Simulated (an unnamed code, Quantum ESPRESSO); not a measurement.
# Quantum ESPRESSO and the unnamed code on the carriers of Cd2SeS (invented, CuAu-ordered zincblende type)

Wanted: the same band-edge quantities of Cd2SeS (invented, CuAu-ordered zincblende type) from two programs at one cell.

Method: DFT PBE, scalar-relativistic, plane waves, GBRV ultrasoft pseudopotentials, in the first sound run; inputs show where later runs differ, in Quantum ESPRESSO 7.5 and the unnamed code.

## 1. The starting structure

Symmetry: P-4m2, No. 115, tetragonal system. The conventional cell has a = 4.284 Å, b = 4.284 Å, c = 6.058 Å, α = 90.00°, β = 90.00°, γ = 90.00°. Nearest to S lie 4 Cd at 2.58 Å. Nearest to Se lie 4 Cd at 2.67 Å. Nearest to Cd lie 2 S at 2.58 Å and 2 Se at 2.67 Å. Farther neighbours and most contacts between anions are not listed.

## 2. Ground state, Quantum ESPRESSO

The self-consistent density of the unstrained cell, on which its band runs build.

Input file scf.in:

```
&CONTROL
  calculation = 'scf'
  prefix      = 'x'
  outdir      = './tmp'
  pseudo_dir  = './pseudo'
  tprnfor     = .true.
  tstress     = .true.
/
&SYSTEM
  ibrav       = 0
  nat         = 4
  ntyp        = 3
  ecutwfc     = 40.0
  ecutrho     = 240.0
  occupations = 'fixed'
  nbnd        = 20
/
&ELECTRONS
  conv_thr         = 1.0d-12
  mixing_beta      = 0.7
  electron_maxstep = 100
/
ATOMIC_SPECIES
 S      32.0600  S.upf
 Se     78.9710  Se.upf
 Cd    112.4140  Cd.upf
CELL_PARAMETERS angstrom
     4.284436359    0.000000000    0.000000000
     0.000000000    4.284436359    0.000000000
     0.000000000    0.000000000    6.058352114
ATOMIC_POSITIONS crystal
 S      0.000000000   0.000000000   0.000000000
 Se     0.500000000   0.500000000   0.500000000
 Cd     0.000000000   0.500000000   0.238028910
 Cd     0.500000000   0.000000000   0.761971090
K_POINTS automatic
 6 6 4 0 0 0
```

The run is started by

```console
OMP_NUM_THREADS=1 mpirun -n 4 pw.x -nk 4 -in scf.in > scf.out
```

Log:

```text
Program PWSCF v.7.5

     This program is part of the open-source Quantum ESPRESSO suite
     for quantum simulation of materials; please cite
         "P. Giannozzi et al., J. Phys.:Condens. Matter 21 395502 (2009);
         "P. Giannozzi et al., J. Phys.:Condens. Matter 29 465901 (2017);
         "P. Giannozzi et al., J. Chem. Phys. 152 154105 (2020);
     in publications or presentations arising from this work. More details at

     Message from routine setup:
     using ibrav=0 with symmetry is DISCOURAGED, use correct ibrav instead

     G-vector sticks info
     --------------------
     sticks:   dense  smooth     PW     G-vecs:    dense   smooth      PW
     Sum        1245     845    241                47029    25739    4185

     Using Slab Decomposition

     bravais-lattice index     =            0
     lattice parameter (alat)  =       8.0964  a.u.
     unit-cell volume          =     750.4789 (a.u.)^3
     number of atoms/cell      =            4
     number of atomic types    =            3
     number of electrons       =        36.00
     number of Kohn-Sham states=           20
     kinetic-energy cutoff     =      40.0000  Ry
     charge density cutoff     =     240.0000  Ry
     scf convergence threshold =      1.0E-12
     mixing beta               =       0.7000
     number of iterations used =            8  plain     mixing
     Exchange-correlation= SLA  PW   PBE  PBE
                           (   1   4   3   4   0   0   0)

     celldm(1)=   8.096411  celldm(2)=   0.000000  celldm(3)=   0.000000
     celldm(4)=   0.000000  celldm(5)=   0.000000  celldm(6)=   0.000000

     crystal axes: (cart. coord. in units of alat)
               a(1) = (   1.000000   0.000000   0.000000 )
               a(2) = (   0.000000   1.000000   0.000000 )
               a(3) = (   0.000000   0.000000   1.414037 )

     reciprocal axes: (cart. coord. in units 2 pi/alat)
               b(1) = (  1.000000  0.000000  0.000000 )
               b(2) = (  0.000000  1.000000  0.000000 )
               b(3) = (  0.000000  0.000000  0.707195 )

     PseudoPot. # 1 for S  read from file:
     ./pseudo/S.upf
     Pseudo is Ultrasoft + core correction, Zval =  6.0
     Using radial grid of  907 points,  6 beta functions with:
                l(1) =   0
                l(2) =   0
                l(3) =   1
                l(4) =   1
                l(5) =   2
                l(6) =   2
     Q(r) pseudized with  8 coefficients,  rinner =    1.300   1.300   1.300
                                                       1.300   1.300

     PseudoPot. # 2 for Se read from file:
     ./pseudo/Se.upf
     Pseudo is Ultrasoft + core correction, Zval =  6.0
     Using radial grid of  877 points,  6 beta functions with:
                l(1) =   0
                l(2) =   0
                l(3) =   1
                l(4) =   1
                l(5) =   2
                l(6) =   2
     Q(r) pseudized with  8 coefficients,  rinner =    1.300   1.300   1.300
                                                       1.300   1.300

     PseudoPot. # 3 for Cd read from file:
     ./pseudo/Cd.upf
     Pseudo is Ultrasoft + core correction, Zval = 12.0
     Using radial grid of  889 points,  6 beta functions with:
                l(1) =   0
                l(2) =   0
                l(3) =   1
                l(4) =   1
                l(5) =   2
                l(6) =   2
     Q(r) pseudized with  6 coefficients,  rinner =    1.000   1.000   1.000
                                                       1.000   1.000

     atomic species   valence    mass     pseudopotential
     S                 6.00    32.06000     S ( 1.00)
     Se                6.00    78.97100     Se( 1.00)
     Cd               12.00   112.41400     Cd( 1.00)

      8 Sym. Ops. (no inversion) found

   Cartesian axes

     site n.     atom                  positions (alat units)
         1        S      tau(   1) = (   0.0000000   0.0000000   0.0000000  )
         2        Se     tau(   2) = (   0.5000000   0.5000000   0.7070186  )
         3        Cd     tau(   3) = (   0.0000000   0.5000000   0.3365817  )
         4        Cd     tau(   4) = (   0.5000000   0.0000000   1.0774554  )

     number of k points=    30
                       cart. coord. in units 2pi/alat
        k(    1) = (   0.0000000   0.0000000   0.0000000), wk =   0.0138889
        k(    2) = (   0.0000000   0.0000000   0.1767988), wk =   0.0277778
        k(    3) = (   0.0000000   0.0000000  -0.3535975), wk =   0.0138889
        k(    4) = (   0.0000000   0.1666667   0.0000000), wk =   0.0555556
        k(    5) = (   0.0000000   0.1666667   0.1767988), wk =   0.1111111
        k(    6) = (   0.0000000   0.1666667  -0.3535975), wk =   0.0555556
        k(    7) = (   0.0000000   0.3333333   0.0000000), wk =   0.0555556
        k(    8) = (   0.0000000   0.3333333   0.1767988), wk =   0.1111111
        k(    9) = (   0.0000000   0.3333333  -0.3535975), wk =   0.0555556
        k(   10) = (   0.0000000  -0.5000000   0.0000000), wk =   0.0277778
        k(   11) = (   0.0000000  -0.5000000   0.1767988), wk =   0.0555556
        k(   12) = (   0.0000000  -0.5000000  -0.3535975), wk =   0.0277778
        k(   13) = (   0.1666667   0.1666667   0.0000000), wk =   0.0555556
        k(   14) = (   0.1666667   0.1666667   0.1767988), wk =   0.1111111
        k(   15) = (   0.1666667   0.1666667  -0.3535975), wk =   0.0555556
        k(   16) = (   0.1666667   0.3333333   0.0000000), wk =   0.1111111
[...]
k(   23) = (   0.3333333   0.3333333   0.1767988), wk =   0.1111111
        k(   24) = (   0.3333333   0.3333333  -0.3535975), wk =   0.0555556
        k(   25) = (   0.3333333  -0.5000000   0.0000000), wk =   0.0555556
        k(   26) = (   0.3333333  -0.5000000   0.1767988), wk =   0.1111111
        k(   27) = (   0.3333333  -0.5000000  -0.3535975), wk =   0.0555556
        k(   28) = (  -0.5000000  -0.5000000   0.0000000), wk =   0.0138889
        k(   29) = (  -0.5000000  -0.5000000   0.1767988), wk =   0.0277778
        k(   30) = (  -0.5000000  -0.5000000  -0.3535975), wk =   0.0138889

     Dense  grid:    47029 G-vectors     FFT dimensions: (  40,  40,  60)

     Smooth grid:    25739 G-vectors     FFT dimensions: (  36,  36,  48)

     Check: negative core charge=   -0.000001

     Initial potential from superposition of free atoms

     starting charge      34.9998, renormalised to      36.0000

     negative rho (up, down):  4.405E-02 0.000E+00
     Starting wfcs are   26 randomized atomic wfcs

     per-process dynamical memory:    67.3 Mb

     Self-consistent Calculation

[...]
Davidson diagonalization with overlap
     ethr =  1.32E-09,  avg # of iterations =  2.9

     negative rho (up, down):  4.399E-02 0.000E+00

     total energy              =    -297.33278648 Ry
     estimated scf accuracy    <          5.7E-09 Ry

     iteration # 10     ecut=    40.00 Ry     beta= 0.70
     Davidson diagonalization with overlap
     ethr =  1.59E-11,  avg # of iterations =  9.9

     negative rho (up, down):  4.399E-02 0.000E+00

     total energy              =    -297.33278651 Ry
     estimated scf accuracy    <          1.5E-09 Ry

     iteration # 11     ecut=    40.00 Ry     beta= 0.70
     Davidson diagonalization with overlap
     ethr =  4.09E-12,  avg # of iterations =  2.0

     negative rho (up, down):  4.399E-02 0.000E+00

     total energy              =    -297.33278651 Ry
     estimated scf accuracy    <          7.4E-11 Ry

     iteration # 12     ecut=    40.00 Ry     beta= 0.70
     Davidson diagonalization with overlap
     ethr =  2.05E-13,  avg # of iterations =  5.8

     negative rho (up, down):  4.399E-02 0.000E+00

     total energy              =    -297.33278651 Ry
     estimated scf accuracy    <          1.6E-11 Ry

     iteration # 13     ecut=    40.00 Ry     beta= 0.70
     Davidson diagonalization with overlap
     ethr =  1.00E-13,  avg # of iterations =  2.1

     negative rho (up, down):  4.399E-02 0.000E+00

     End of self-consistent calculation

          k = 0.0000 0.0000 0.0000 (  3227 PWs)   bands (ev):

    -7.3580  -6.8794  -2.7985  -2.7985  -2.7961  -2.6133  -2.5344  -2.5344
    -2.4331  -2.4323  -2.3675  -2.0698   1.0501   3.1116   3.1116   4.8514
     4.8978   4.8978   5.5820   8.2951

          k = 0.0000 0.0000 0.1768 (  3195 PWs)   bands (ev):

    -7.2897  -6.9466  -2.7655  -2.7655  -2.7546  -2.6028  -2.5769  -2.5769
    -2.4457  -2.4239  -2.3759  -2.2355   1.4871   3.3118   3.3118   3.7350
     4.6111   4.6111   6.8112   8.4779

          k = 0.0000 0.0000-0.3536 (  3224 PWs)   bands (ev):

    -7.1544  -7.0809  -2.6976  -2.6976  -2.6544  -2.6544  -2.6524  -2.6247
    -2.4670  -2.4102  -2.4059  -2.3896   2.4635   2.5199   3.6645   3.6645
     4.1779   4.1779   8.1147   8.1595

          k = 0.0000 0.1667 0.0000 (  3194 PWs)   bands (ev):

    -7.2967  -6.8812  -2.7820  -2.7682  -2.7462  -2.6219  -2.5540  -2.5231
    -2.4368  -2.4281  -2.3823  -2.0115   1.0823   2.7141   3.2522   3.7400
     4.5623   4.8332   6.6321   8.6532

          k = 0.0000 0.1667 0.1768 (  3202 PWs)   bands (ev):

    -7.2372  -6.9386  -2.7612  -2.7564  -2.6753  -2.6367  -2.5957  -2.5316
    -2.4378  -2.4261  -2.3837  -2.1602   1.3479   2.8890   3.1806   3.4277
     4.5958   4.6201   7.0611   8.7147

          k = 0.0000 0.1667-0.3536 (  3200 PWs)   bands (ev):

    -7.1228  -7.0510  -2.7191  -2.7025  -2.6927  -2.6640  -2.5454  -2.5366
    -2.4351  -2.4090  -2.3931  -2.3700   1.9646   2.1028   3.7232   3.7593
     4.0722   4.2410   8.0912   8.2152

          k = 0.0000 0.3333 0.0000 (  3200 PWs)   bands (ev):

    -7.1508  -6.9054  -2.7382  -2.7157  -2.6518  -2.6050  -2.5734  -2.4684
    -2.4447  -2.4120  -2.4052  -1.9982   1.1276   2.3022   2.5970   3.6070
     3.8123   4.6286   7.7744   8.9382

          k = 0.0000 0.3333 0.1768 (  3205 PWs)   bands (ev):

    -7.1166  -6.9364  -2.7321  -2.7235  -2.6704  -2.6396  -2.4797  -2.4584
    -2.4282  -2.4137  -2.4010  -2.0606   0.9718   1.8277   3.1099   3.7065
     4.2524   4.5203   7.4595   8.6194

          k = 0.0000 0.3333-0.3536 (  3210 PWs)   bands (ev):

[...]
4.1055   4.3729   7.6722   7.8267

          k = 0.0000-0.5000 0.0000 (  3208 PWs)   bands (ev):

[...]
3.8926   4.4168   8.6111   8.7358

          k = 0.0000-0.5000 0.1768 (  3200 PWs)   bands (ev):

[...]
3.9002   4.4294   7.9569   8.1250

          k = 0.0000-0.5000-0.3536 (  3244 PWs)   bands (ev):

[...]
4.1974   4.4420   7.3607   7.5544

          k = 0.1667 0.1667 0.0000 (  3205 PWs)   bands (ev):

[...]
4.3537   4.3901   7.2876   9.5320

          k = 0.1667 0.1667 0.1768 (  3201 PWs)   bands (ev):

[...]
4.0721   4.5909   7.5598   9.2608

          k = 0.1667 0.1667-0.3536 (  3192 PWs)   bands (ev):

[...]
4.1198   4.3496   8.4015   8.4487

          k = 0.1667 0.3333 0.0000 (  3198 PWs)   bands (ev):

[...]
3.7559   4.1086   8.1923   9.5234

          k = 0.1667 0.3333 0.1768 (  3200 PWs)   bands (ev):

[...]
k = 0.1667 0.3333-0.3536 (  3196 PWs)   bands (ev):

[...]
k = 0.1667-0.5000 0.0000 (  3220 PWs)   bands (ev):

[...]
k = 0.1667-0.5000 0.1768 (  3204 PWs)   bands (ev):

[...]
k = 0.1667-0.5000-0.3536 (  3200 PWs)   bands (ev):

[...]
k = 0.3333 0.3333 0.0000 (  3238 PWs)   bands (ev):

[...]
k = 0.3333 0.3333 0.1768 (  3206 PWs)   bands (ev):

[...]
3.5547   3.6430   8.8189   8.9907

          k = 0.3333 0.3333-0.3536 (  3206 PWs)   bands (ev):

[...]
3.7731   3.7912   9.0360   9.1232

          k = 0.3333-0.5000 0.0000 (  3222 PWs)   bands (ev):

[...]
3.1548   3.3702   8.4619   8.9005

          k = 0.3333-0.5000 0.1768 (  3228 PWs)   bands (ev):

[...]
3.3733   3.4935   8.7386   8.8521

          k = 0.3333-0.5000-0.3536 (  3192 PWs)   bands (ev):

    -6.9397  -6.8786  -2.6606  -2.6478  -2.6276  -2.5941  -2.4607  -2.4587
    -2.4188  -2.4170  -2.0277  -1.9771   1.0256   1.1322   2.6013   2.8477
     3.4124   3.4598   9.2313   9.3967

          k =-0.5000-0.5000 0.0000 (  3176 PWs)   bands (ev):

    -6.9090  -6.8506  -2.6157  -2.6157  -2.5556  -2.5340  -2.5340  -2.5116
    -2.3701  -2.3701  -2.1209  -2.0365   1.0373   1.0373   2.9927   3.1554
     3.1554   3.3010   8.0756   8.4781

          k =-0.5000-0.5000 0.1768 (  3228 PWs)   bands (ev):

    -6.9097  -6.8509  -2.6157  -2.6157  -2.6027  -2.5445  -2.5071  -2.5071
    -2.3880  -2.3880  -2.0412  -1.9804   1.0762   1.0762   2.8574   2.9884
     2.9884   3.0833   8.8451   9.0897

          k =-0.5000-0.5000-0.3536 (  3208 PWs)   bands (ev):

    -6.9103  -6.8512  -2.6394  -2.6157  -2.6157  -2.5721  -2.4621  -2.4621
    -2.4234  -2.4234  -1.9705  -1.9290   1.1205   1.1205   2.7308   2.8252
     2.8252   2.8890   9.8105   9.8105

     highest occupied, lowest unoccupied level (ev):     4.8978    5.5820

!    total energy              =    -297.33278651 Ry
     estimated scf accuracy    <          3.0E-13 Ry

     The total energy is the sum of the following terms:
     one-electron contribution =     -84.46670559 Ry
     hartree contribution      =      68.23697679 Ry
     xc contribution           =    -116.92599592 Ry
     ewald contribution        =    -164.17706178 Ry

     convergence has been achieved in  13 iterations

     negative rho (up, down):  4.399E-02 0.000E+00

     Forces acting on atoms (cartesian axes, Ry/au):

     atom    1 type  1   force =     0.00000000    0.00000000    0.00000000
     atom    2 type  2   force =     0.00000000    0.00000000    0.00000000
     atom    3 type  3   force =     0.00000000    0.00000000    0.00002050
     atom    4 type  3   force =     0.00000000    0.00000000   -0.00002050

     Total force =     0.000029     Total SCF correction =     0.000002

     Computing stress (Cartesian axis) and pressure

     negative rho (up, down):  4.399E-02 0.000E+00
          total   stress  (Ry/bohr**3)                   (kbar)     P=        0.85
   0.00000589   0.00000000   0.00000000            0.87        0.00        0.00
   0.00000000   0.00000589   0.00000000            0.00        0.87        0.00
   0.00000000   0.00000000   0.00000551            0.00        0.00        0.81

     Writing all to output data dir ./tmp/x.save/ :
     XML data file, charge density, pseudopotentials, collected wavefunctions

   JOB DONE.
```

Elapsed: 32 s, on 4 MPI ranks of Arm Neoverse N1, shared host; peak memory 0.12 GiB; 2.2 min of CPU time.

This step gave:

```yaml
free_energy: -4045.4186 eV
energy_per_atom: -1011.3547 eV
volume_per_atom: 27.80 Å³
pressure: 0.085 GPa
gap_on_the_ground_state_mesh: 0.6842 eV
```

At this level the gap is 0.68 eV on the k-mesh of the self-consistent run, which can miss the band edges.

(Continued in part 2 of 6.)

[Launcher and loader lines and one remark on files are left out of these logs.]

[Logs are printed without paths, hosts, clocks, repeated set-up lines and the standing remarks that a program may print on its own settings, such as how far it seeks lower states.]

[Hosts, paths, dates, database ids (printed as entryN), source tags and the programs' standing remarks are cut or masked in the printed files.]
